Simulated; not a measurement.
# Lattice dynamics of SnGe (model cell, started as layered BN type), part 2 of 3

Wanted: phonon frequencies of SnGe (model cell, started as layered BN type) and what follows from them.

DFT LDA, scalar-relativistic, plane waves, PAW; PAW set soft_1.

So far. Step 4 (Tight relaxation): The forces vanish by symmetry and the pressure is 0.004 GPa, within the tolerances set. The cell now holds 27.04 Å³/atom. The relaxed cell has a = 4.671, c = 5.725 Å (conventional setting).

The structure was built from a prototype and need not be the compound's stable phase.

## 5. Modes at Γ

The zone centre comes first: it holds the modes that light can see, as far as symmetry allows. No field response is asked, since the mesh shows no gap.

Input file input.yaml:

```yaml
crystal:
  lattice:
    - [4.6708058325, 0.0, 0.0]
    - [-2.3354029162, 4.0450365071, 0.0]
    - [0.0, 0.0, 5.7245956102]
  atoms:
    - { symbol: Sn, position: [0.3333333333, 0.6666666667, 0.25] }
    - { symbol: Sn, position: [0.6666666667, 0.3333333333, 0.75] }
    - { symbol: Ge, position: [0.6666666667, 0.3333333333, 0.25] }
    - { symbol: Ge, position: [0.3333333333, 0.6666666667, 0.75] }
kpoints:
  mp_grid: { grid: [12, 12, 8] }
hamiltonian:
  xc: lda
  pseudopotentials: { kind: paw, paw: { folder: soft_1 }, xc_functional: pbe }
scf:
  occupations: { method: methfessel_paxton, width: 0.2 }
output:
  eigenvalues: true
phonons:
  method: dfpt
```

Launch:

```console
$ dft run input.yaml --threads 4 --pin off --max-ram 10240MiB --backend cpu --events-out ev --progress --plain --runs-dir out
```

Numbers of over 12 decimals in the logs are rounded to 6 here.

The log of the run:

```text
zone centre: on kpoints.mp_grid the ground state, and the responses unless they are solved on pairs of k-points, stand on 215 of the mesh's 1152 k-points, reduced under 4 symmetry operations, with k and −k counted as one. Each operation leaves every solved displacement unchanged or reverses it
[...]
Crystal: 4 atoms, lattice volume = 108.158 Å³
Basis set: ecut = 420 eV, 2149 PW (Γ), exchange–correlation on 64×64×80 points (8 copies of the dense FFT grid, shifted against one another)
Bands: 34, of which v1, the nominal top of the filled ones, is band 28 counted from 1 (27 counted from 0)
Symmetry: 24 space group operations
k-points: 215 of 1152 (irreducible under 4 space group operations, time reversal used)
[...]
SCF iter   1: F=—  HF=-20189.874119 eV  |F-HF|=—  |Δ(HF+E_count)|=         —  Δρ=2.10e-2  dr2=6.25e-1  ethr=3.10e-3  ⟨swp⟩=6.0  Hψ=31348  notcnv=0
[...]
SCF iter  10: F=-20189.673423 eV  HF=-20189.673423 eV  |F-HF|=3.64e-12  |Δ(HF+E_count)|=  3.64e-12  S|Δr|=    0.00e0  Δρ=1.70e-8  dr2=2.93e-13  ethr=1.00e-12  ⟨swp⟩=5.8  Hψ=31805  notcnv=0
SCF 1 converged in 10 iterations: F = -20189.673423 eV  dr2 = 2.93e-13
[...]
DFPT response loops at Γ: preconditioner auto → Kerker (q_TF=auto, 2.445 Å⁻¹) (partly filled bands, converged f_vac=0.095); β = 1.00, the filter's whole step (`scf.mixing.beta` (0.50) is not read by the response loops under this deck's `scf.mixing.preconditioner`; to damp them name `kerker` or `kerker_dos`, under which they read `scf.mixing.beta`, and type it under 1.00, their step now; both keys bind the ground state too); Broyden in place of MSR1
SCF converged after 10 iterations
[...]
Free energy (F): -20189.673423 eV
[...]
Internal energy: -20189.670744 eV  (E = F + TS)
E sigma→0 (E₀):  -20189.672753 eV
Entropy (-TS):   -0.002679 eV (-0.670 meV/atom)
Fermi energy:    8.105287 eV
[...]
--- Band table (eV; the first three rows and the last of 215) ---
  k-point 0: bands = [... 24 lower, 5.8200, 5.8200, 7.5873, 8.3760, 8.3760, 8.4638, 9.7900, 9.7900, ... 2 higher]
  k-point 1: bands = [... 24 lower, 5.8882, 5.8882, 6.8500, 8.2249, 8.2249, 9.3543, 9.8446, 9.8446, ... 2 higher]
  k-point 2: bands = [... 24 lower, 5.9512, 6.0897, 6.0897, 7.8342, 7.8342, 10.0277, 10.0277, 10.6808, ... 2 higher]
  k-point 214: bands = [... 24 lower, 4.9975, 4.9975, 9.0296, 9.0296, 9.8907, 9.8907, 11.1760, 11.1760, ... 2 higher]
--- Phonons (Γ-DFPT): 4 representative perturbations + reference, on 215 of 1152 k-points (Σ response iterations 12) ---
  k mesh reduced under 4 symmetry operations, with k and −k counted as one. Each operation leaves every solved displacement unchanged or reverses it
  ASR residual: 2.535e-5 → 0.000e0 eV/Å²; symmetrization residual: 1.160e-5 eV/Å²
  ASR residual per site (eV/Å²): 2.54e-5 2.54e-5 2.52e-5 2.52e-5
  Γ frequencies (cm⁻¹): 0.00 0.00 0.00 34.55 34.55 36.25 107.48 115.26 195.06 195.06 199.44 199.44
  non-analytic LO–TO correction: not included (Born effective charges unavailable; polar crystals: no LO–TO splitting at Γ)
```

Elapsed: 96 s, on 4 threads of Arm Neoverse V1, shared host; peak memory 2.5 GiB.

Reading the cycles: dr2 is the Hartree energy of the density residual (eV), the measure of convergence; HF is the Harris–Foulkes estimate of the energy, which meets the free energy F at convergence.

Numbers from this step:

- sum-rule residual before enforcement: 2.54e-5 eV/Å²
- point group: 6/mmm
- highest optical mode at the zone centre (no LO-TO term): 199.4 cm⁻¹
- lowest optical zone-centre mode: 34.55 cm⁻¹

Patterns of degenerate modes are one choice out of their space. The modes at Γ (shares of kinetic energy by element, %):

| mode | frequency (cm⁻¹) | symmetry | Sn % | Ge % |
| --- | --- | --- | --- | --- |
| 1 | 0.0 | acoustic | 62 | 38 |
| 2 | 0.0 | acoustic | 62 | 38 |
| 3 | 0.0 | acoustic | 62 | 38 |
| 4 | 34.5 | E2g | 63 | 37 |
| 5 | 34.5 | E2g | 63 | 37 |
| 6 | 36.2 | B1g | 57 | 43 |
| 7 | 107.5 | B1g | 43 | 57 |
| 8 | 115.3 | A2u | 38 | 62 |
| 9 | 195.1 | E1u | 38 | 62 |
| 10 | 195.1 | E1u | 38 | 62 |
| 11 | 199.4 | E2g | 37 | 63 |
| 12 | 199.4 | E2g | 37 | 63 |

Displacements in mode 4 (34.5 cm⁻¹), the largest set to 1:
```
Sn1  0.18 -1.00  0.00
Sn2 -0.18  1.00  0.00
Ge3  0.17 -0.97  0.00
Ge4 -0.17  0.97  0.00
```

Displacements in mode 9 (195.1 cm⁻¹), the largest set to 1:
```
Sn1  0.00 -0.61  0.00
Sn2  0.00 -0.61  0.00
Ge3  0.00  1.00  0.00
Ge4  0.00  1.00  0.00
```

Before it was imposed, the acoustic sum rule was missed by 2.5e-5 eV/Å². Small misses are needed for a sound result but don't prove that mesh and cutoff are converged. The lowest optical mode is real, 34.5 cm⁻¹.

## 6. Response at finite wavevector

Stability and thermal properties need the whole zone. Linear response on a 3×3×2 q mesh gives force constants as far as a supercell of that size would.

Changes to input.yaml since step 5:

```diff
@@ -21 +21,9 @@
   method: dfpt
+  qmesh: [3, 3, 2]
+  temperatures: { t_max: 1000, t_step: 50 }
+  qpath:
+    path:
+      - [[0.0, 0.0, 0.0], [0.5, 0.0, 0.0], [0.33333333, 0.33333333, 0.0], [0.0, 0.0, 0.0], [0.0, 0.0, 0.5], [0.5, 0.0, 0.5], [0.33333333, 0.33333333, 0.5], [0.0, 0.0, 0.5]]
+      - [[0.5, 0.0, 0.5], [0.5, 0.0, 0.0]]
+      - [[0.33333333, 0.33333333, 0.5], [0.33333333, 0.33333333, 0.0]]
+    npoints: 10
```

The log of the run:

```text
Warning: phonons: the dynamical matrix that this run interpolates holds no multipole term above the dipole-dipole one, and a site of this crystal is no centre of inversion, so its interpolated transverse optical and acoustic branches and sound speeds can stay off near Gamma, and the density of states and the thermodynamics with them. What a run solves at a wave vector of phonons.qpoints, Gamma apart, where the deck admits one, is free of this, and under fd what a larger phonons.supercell samples
[...]
Crystal: 4 atoms, lattice volume = 108.158 Å³
Basis set: ecut = 420 eV, 2149 PW (Γ), exchange–correlation on 64×64×80 points (8 copies of the dense FFT grid, shifted against one another)
Bands: 34, of which v1, the nominal top of the filled ones, is band 28 counted from 1 (27 counted from 0)
Symmetry: 24 space group operations
k-points: 95 of 1152
[...]
SCF iter   1: F=—  HF=-20189.874114 eV  |F-HF|=—  |Δ(HF+E_count)|=         —  Δρ=2.10e-2  dr2=6.25e-1  ethr=3.10e-3  ⟨swp⟩=6.0  Hψ=13837  notcnv=0
[...]
SCF iter   9: F=-20189.673423 eV  HF=-20189.673423 eV  |F-HF|=3.64e-12  |Δ(HF+E_count)|=  1.09e-11  S|Δr|=    0.00e0  Δρ=8.39e-8  dr2=8.19e-12  ethr=1.00e-12  ⟨swp⟩=10.3  Hψ=19000  notcnv=0
SCF 1 converged in 9 iterations: F = -20189.673423 eV  dr2 = 8.19e-12
[...]
SCF iter   8: F=-20189.673423 eV  HF=-20189.673423 eV  |F-HF|=3.64e-12  |Δ(HF+E_count)|=  2.55e-11  S|Δr|=    0.00e0  Δρ=2.31e-8  dr2=5.48e-13  ethr=1.00e-12  ⟨swp⟩=2.0  Hψ=7496  notcnv=0
SCF 2 converged in 8 iterations: F = -20189.673423 eV  dr2 = 5.48e-13
phonons: the bands overlap, so this run is a metal and interpolates without the dipole-dipole term. If the crystal is really an insulator or semiconductor, its LO-TO splitting is missing
NSCF: frozen V_eff on 95 k-points
[...]
DFPT response loops at q = (0, 0, 0) (fractional): preconditioner auto → Kerker (q_TF=auto, 2.445 Å⁻¹) (partly filled bands, converged f_vac=0.095); β = 1.00, the filter's whole step (`scf.mixing.beta` (0.50) is not read by the response loops under this deck's `scf.mixing.preconditioner`; to damp them name `kerker` or `kerker_dos`, under which they read `scf.mixing.beta`, and type it under 1.00, their step now; both keys bind the ground state too); Broyden in place of MSR1
[...]
SCF converged after 9 iterations
[...]
Free energy (F): -20189.673423 eV
[...]
Internal energy: -20189.670744 eV  (E = F + TS)
E sigma→0 (E₀):  -20189.672753 eV
Entropy (-TS):   -0.002679 eV (-0.670 meV/atom)
Fermi energy:    8.105287 eV
[...]
--- Band table (eV; the first three rows and the last of 95) ---
  k-point 0: bands = [... 24 lower, 5.8200, 5.8200, 7.5873, 8.3760, 8.3760, 8.4638, 9.7900, 9.7900, ... 2 higher]
  k-point 1: bands = [... 24 lower, 5.8882, 5.8882, 6.8500, 8.2249, 8.2249, 9.3543, 9.8446, 9.8446, ... 2 higher]
  k-point 2: bands = [... 24 lower, 5.9512, 6.0897, 6.0897, 7.8342, 7.8342, 10.0277, 10.0277, 10.6808, ... 2 higher]
  k-point 94: bands = [... 24 lower, 4.6667, 4.6667, 9.4768, 9.4768, 10.1346, 10.1346, 11.5669, 11.5669, ... 2 higher]
--- Phonons (Γ-DFPT): 4 representative perturbations + reference (Σ response iterations 12) ---
  ASR residual: 4.705e-5 → 0.000e0 eV/Å²; symmetrization residual: 1.121e-5 eV/Å²
  ASR residual per site (eV/Å²): 4.71e-5 4.71e-5 1.54e-5 1.54e-5
[...]
--- Phonons (arbitrary-q DFPT): 6 irreducible q on the 3×3×2 mesh ---
  q = [0.0000, 0.0000, 0.0000] (star 1, of the zone-centre solve; hermiticity 3.41e-6, symmetrization 1.48e-10): -0.00 -0.00 -0.00 34.55 34.55 36.25 107.48 115.26 195.06 195.06 199.44 199.44
  q = [0.0000, 0.0000, -0.5000] (star 1, 4 solved perturbations in 620 linear systems a pass and spin channel, the states on 215 of 1152 k-point pairs; hermiticity 4.42e-7, symmetrization 1.65e-9): 18.21 18.21 18.21 18.21 76.32 76.32 112.71 112.71 196.38 196.38 196.38 196.38
  q = [0.0000, 0.3333, 0.0000] (star 6, 6 solved perturbations on 390 of 1152 k-point pairs; hermiticity 1.93e-6, symmetrization 1.57e-8): 12.28 31.99 36.68 43.87 81.74 89.65 119.36 131.47 162.29 178.94 184.20 194.93
[...]
sum rule: each row above includes the acoustic sum rule's correction from the zone centre's row sums; it moved no ω² by more than (0.33 cm⁻¹)²
  mesh force constants: q→R imaginary residual 0.00e0; ASR residual 4.705e-5 → 0.000e0 eV/Å²; symmetrization residual 7.105e-15 eV/Å²
  interpolated dispersion: 93 rows × 12 modes
  density of states and harmonic sums: on the 15×15×12 q-mesh, interpolated from the force constants of a 3×3×2 supercell (no non-analytic term)
  largest difference from the sums on the solved wave vectors: F 3.55e-2 eV, S 4.97e-5 and C_V 1.43e-5 eV/K
  zero-point energy: 0.080128 eV/cell   skipped modes (ω ≤ 0): 3   left out of the sums: 9.26e-5 of the cell's modes: C_V's classical limit lies that fraction below 3 k_B per atom; for a crystal, a wire or a layer, F and S can be off by more, and a phonons.interpolated_qmesh denser along its periods is the remedy for the sampling
```

Run time: 13 min. Hardware: 4 threads; peak memory 3.4 GiB.

Numbers from this step:

```yaml
sum_rule_residual_before_enforcement: 4.71e-5 eV/Å²
lowest_frequency_on_the_path: 0 cm⁻¹
highest_frequency_on_the_path_or_at_a_solved_wavevector: 199.4 cm⁻¹
mean_frequency: 107.7 cm⁻¹
debye_temperature_second_moment: 228 K
logarithmic_mean_frequency: 87.4 cm⁻¹
lowest_mode_on_the_q_mesh_acoustic_modes_at_gamma_apart: 12.28 cm⁻¹
zero_point_energy_per_atom: 20.03 meV
heat_capacity_at_300_k: 24.24 J/(mol atoms K)
vibrational_entropy_at_300_k: 47.00 J/(mol atoms K)
```

Frequencies (cm⁻¹) solved at each irreducible wavevector; negative means imaginary. Frequencies by wavevector, by row:

| q in reciprocal lattice units | star | mode 1 | mode 2 | mode 3 | mode 4 | mode 10 | mode 11 | mode 12 |
| --- | --- | --- | --- | --- | --- | --- | --- | --- |
| 0 0 0 | 1 | 0 | 0 | 0 | 34.5 | 195.1 | 199.4 | 199.4 |
| 0 0 -0.5 | 1 | 18.2 | 18.2 | 18.2 | 18.2 | 196.4 | 196.4 | 196.4 |
| 0 0.3333 0 | 6 | 12.3 | 32 | 36.7 | 43.9 | 178.9 | 184.2 | 194.9 |
| 0 0.3333 -0.5 | 6 | 24.6 | 24.6 | 74.2 | 74.2 | 173.9 | 188.6 | 188.6 |
| 0.3333 0.3333 0 | 2 | 36.8 | 46 | 46 | 56.2 | 145.2 | 185.1 | 197.2 |
| 0.3333 0.3333 -0.5 | 2 | 52 | 52 | 82.1 | 82.1 | 144.1 | 193.5 | 193.5 |

Interpolated from a 3×3×2 q mesh. Phonon branches along the path, in cm⁻¹:

| point | branch 1 | branch 2 | branch 3 | branch 4 | branch 9 | branch 10 | branch 11 | branch 12 |
| --- | --- | --- | --- | --- | --- | --- | --- | --- |
| Γ | 0 | 0 | 0 | 35 | 195 | 195 | 199 | 199 |
| halfway | 12 | 24 | 42 | 42 | 176 | 186 | 188 | 196 |
| M | 11 | 17 | 42 | 43 | 137 | 162 | 184 | 194 |
| halfway | 27 | 38 | 43 | 45 | 138 | 157 | 184 | 196 |
| K | 37 | 46 | 46 | 56 | 145 | 145 | 185 | 197 |
| halfway | 19 | 28 | 43 | 46 | 170 | 183 | 186 | 196 |
| Γ | 0 | 0 | 0 | 35 | 195 | 195 | 199 | 199 |
| halfway | 6 | 6 | 30 | 30 | 195 | 195 | 198 | 198 |
| A | 18 | 18 | 18 | 18 | 196 | 196 | 196 | 196 |
| halfway | 26 | 26 | 66 | 66 | 184 | 184 | 191 | 191 |
| L | 17 | 17 | 80 | 80 | 155 | 155 | 187 | 187 |
| halfway | 37 | 37 | 80 | 80 | 150 | 150 | 191 | 191 |
| H | 52 | 52 | 82 | 82 | 144 | 144 | 194 | 194 |
| halfway | 32 | 32 | 71 | 71 | 178 | 178 | 191 | 191 |
| A | 18 | 18 | 18 | 18 | 196 | 196 | 196 | 196 |
| jump to L | 17 | 17 | 80 | 80 | 155 | 155 | 187 | 187 |
| halfway | 14 | 17 | 54 | 57 | 143 | 162 | 184 | 192 |
| M | 11 | 17 | 42 | 43 | 137 | 162 | 184 | 194 |
| jump to H | 52 | 52 | 82 | 82 | 144 | 144 | 194 | 194 |
| halfway | 43 | 55 | 55 | 56 | 145 | 145 | 188 | 197 |
| K | 37 | 46 | 46 | 56 | 145 | 145 | 185 | 197 |

Tetrahedra on a 15×15×12 mesh, mean over bins of 2 cm-1. Interpolated from a 3×3×2 q mesh. Table of phonon density of states by wavenumber; read off at these points:

wavenumber (cm⁻¹), phonon density of states (1/cm⁻¹/cell) and a bar:
```
      1.0      0.000 
      7.0      0.007 #
     11.0      0.017 ##
     17.0      0.047 ######
     23.0      0.062 ########
     27.0      0.065 ########
     33.0      0.076 ##########
     39.0      0.087 ###########
     43.0      0.107 ##############
     45.0      0.139 ##################
     49.0      0.090 ###########
     55.0      0.056 #######
     59.0      0.049 ######
     65.0      0.048 ######
     71.0      0.048 ######
     75.0      0.051 ######
     81.0      0.029 ####
     87.0      0.037 #####
     91.0      0.058 #######
     97.0      0.060 ########
    103.0      0.065 ########
    109.0      0.078 ##########
    113.0      0.089 ###########
    117.0      0.128 ################
    119.0      0.093 ############
    125.0      0.048 ######
    129.0      0.035 ####
    135.0      0.031 ####
    141.0      0.028 ####
    145.0      0.030 ####
    151.0      0.033 ####
    157.0      0.040 #####
    161.0      0.045 ######
    167.0      0.037 #####
    173.0      0.034 ####
    177.0      0.033 ####
    183.0      0.064 ########
    185.0      0.194 #########################
    189.0      0.147 ###################
    193.0      0.181 #######################
    195.0      0.235 ##############################
    199.0      0.018 ##
```

The partial phonon density of states has structure finer than the step of the table below, so its rows give means over 5 cm⁻¹, whole bins alone (the curve runs from -10 to 215 cm⁻¹). Peaks (cm⁻¹: height): Ge 43.9: 0.0450, 117.6: 0.0440, 160.1: 0.0364, 194.2: 0.117; Sn 43.9: 0.0770, 60.9: 0.0384, 80.7: 0.0376, 116.2: 0.0708, 194.2: 0.0669.

Phonopy on the run's constants, 15x15x11 mesh, Gaussian sigma 2.0 cm-1. Interpolated from a 3×3×2 q mesh. Table of partial phonon density of states by wavenumber; means over each step; values in 1/cm⁻¹/cell:

| wavenumber (cm⁻¹) | Ge | Sn |
| --- | --- | --- |
| -5 | 1.5e-5 | 2.6e-5 |
| 0 | 3.6e-4 | 5.8e-4 |
| 5 | 0.00205 | 0.00332 |
| 10 | 0.00691 | 0.0113 |
| 15 | 0.0163 | 0.0270 |
| 20 | 0.0205 | 0.0340 |
| 25 | 0.0232 | 0.0387 |
| 30 | 0.0253 | 0.0426 |
| 35 | 0.0310 | 0.0525 |
| 40 | 0.0343 | 0.0582 |
| 45 | 0.0426 | 0.0731 |
| 50 | 0.0349 | 0.0590 |
| 55 | 0.0190 | 0.0317 |
| 60 | 0.0211 | 0.0345 |
| 65 | 0.0157 | 0.0269 |
| 70 | 0.0175 | 0.0304 |
| 75 | 0.0164 | 0.0340 |
| 80 | 0.0136 | 0.0345 |
| 85 | 0.0184 | 0.0263 |
| 90 | 0.0198 | 0.0256 |
| 95 | 0.0307 | 0.0270 |
| 100 | 0.0270 | 0.0298 |
| 105 | 0.0297 | 0.0419 |
| 110 | 0.0314 | 0.0539 |
| 115 | 0.0401 | 0.0671 |
| 120 | 0.0405 | 0.0471 |
| 125 | 0.0293 | 0.0211 |
| 130 | 0.0222 | 0.0137 |
| 135 | 0.0166 | 0.00819 |
| 140 | 0.0202 | 0.00167 |
| 145 | 0.0265 | 0.00225 |
| 150 | 0.0282 | 0.00465 |
| 155 | 0.0292 | 0.00631 |
| 160 | 0.0346 | 0.00894 |
| 165 | 0.0303 | 0.00957 |
| 170 | 0.0249 | 0.0100 |
| 175 | 0.0232 | 0.0106 |
| 180 | 0.0306 | 0.0161 |
| 185 | 0.0833 | 0.0477 |
| 190 | 0.101 | 0.0585 |
| 195 | 0.0999 | 0.0572 |
| 200 | 0.0218 | 0.0124 |
| 205 | 3.4e-4 | 1.9e-4 |
| 210 | 0 | 0 |

[end of part 2 of 3]

[Logs are printed without paths, hosts, clocks, repeated set-up lines and the standing remarks that a program may print on its own settings, such as how far it seeks lower states.]

[Hosts, paths, dates, database ids (printed as entryN), source tags and the programs' standing remarks are cut or masked in the printed files.]
